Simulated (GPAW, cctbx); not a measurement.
# By hand: from a DFT structure factor to an extinction distance in MgO

MgO, P6_3mc (no. 186), a = 3.3153 Å, b = 3.3153 Å, c = 5.1214 Å, α = 90.00°, β = 90.00°, γ = 120.00°.

| atom | mult. | x | y | z |
| --- | --- | --- | --- | --- |
| Mg1 | 2 | 1/3 | 2/3 | 0.9928 |
| O1 | 2 | 1/3 | 2/3 | 0.3842 |

The structure was built from the wurtzite structure type, with a starting volume within about 10 % of a database entry's, and then relaxed; it need not be the stable form.

A DFT run (GPAW, PBE, 550 eV, 7×7×4 k-points (along the axes of the calculation cell), Fermi–Dirac width 0.05 eV) gives the static X-ray structure factor of 100 as 15.620 e for the conventional cell; superposed free atoms give 15.139 e. **Problem.** Find the Fourier component V of the crystal potential and the two-beam extinction distance at 80 kV in both cases.

## 1. Geometry

The cell volume is Ω = 48.75 Å³ and d(100) = 2.8711 Å, so g = 1/d = 0.3483 Å⁻¹.

## 2. The nuclei

Electrons feel nuclei as well as electrons, so the nuclear charges are summed with the same phases.

Phase sums Σ exp(2πi h·x), turned so that the total is real and positive: Mg +1.000, O +1.000. Then F_Z = 12 × (+1.000) + 8 × (+1.000) = 20.00 e. The electron term has the same sign for this reflection.

## 3. Mott–Bethe

Poisson's equation, term by term, gives V = (e/4πε₀)(F_Z − F)/(πΩg²), with e/4πε₀ = 14.3996 V Å.

The prefactor is 14.3996 × 2.8711²/(π × 48.75) = 0.77507 V per electron. Free atoms: (20.00 − 15.139) × 0.77507 = 3.768 V. Crystal: (20.00 − 15.620) × 0.77507 = 3.395 V. F changes by +3.18 % and V by -9.9 %: the same 0.48 e is measured against F_Z − F = 4.9 e in place of F = 15.1 e.

## 4. Extinction distance

In the two-beam case ξ = 1/(λU) with U = 2γm₀eV/h², that is ξ = 150.41 V Å²/(γλV).

At 80 kV, λ = 0.04176 Å and γ = 1.1566. Free atoms: ξ = 827 Å. Crystal: ξ = 917 Å. The thickness fringes go as sin²(πt/ξ), so the two patterns slip by a quarter of a period when t|1/ξ₁ − 1/ξ₀| = 1/4, at t ≈ 209 nm. Thermal motion, absorption and many-beam coupling, left out here, change a real pattern.

## 5. Answer

V(100) is 3.39 V against 3.77 V, and ξ is 917 against 827 Å. Limits: static atoms, two beams.

Measured cost of the runs behind these results (MgO), on shared hosts:

| program | run | level | atoms | k-mesh | cutoff | hardware | wall time |
| --- | --- | --- | --- | --- | --- | --- | --- |
| GPAW | relaxation | PBE | 4 | 5×5×3 | 900 eV | 4 MPI ranks of Arm Neoverse N1 | 85 s |
| GPAW | SCF and density | PBE | 4 | 7×7×4 | 550 eV | 4 MPI ranks of Arm Neoverse N1 | 14 s |
| cctbx | structure factors | – | – | – | – | 1 thread of Arm Neoverse N1 | 0.45 s |

Each time is that of one step. Some steps read the files of earlier runs, which need not all be listed here.
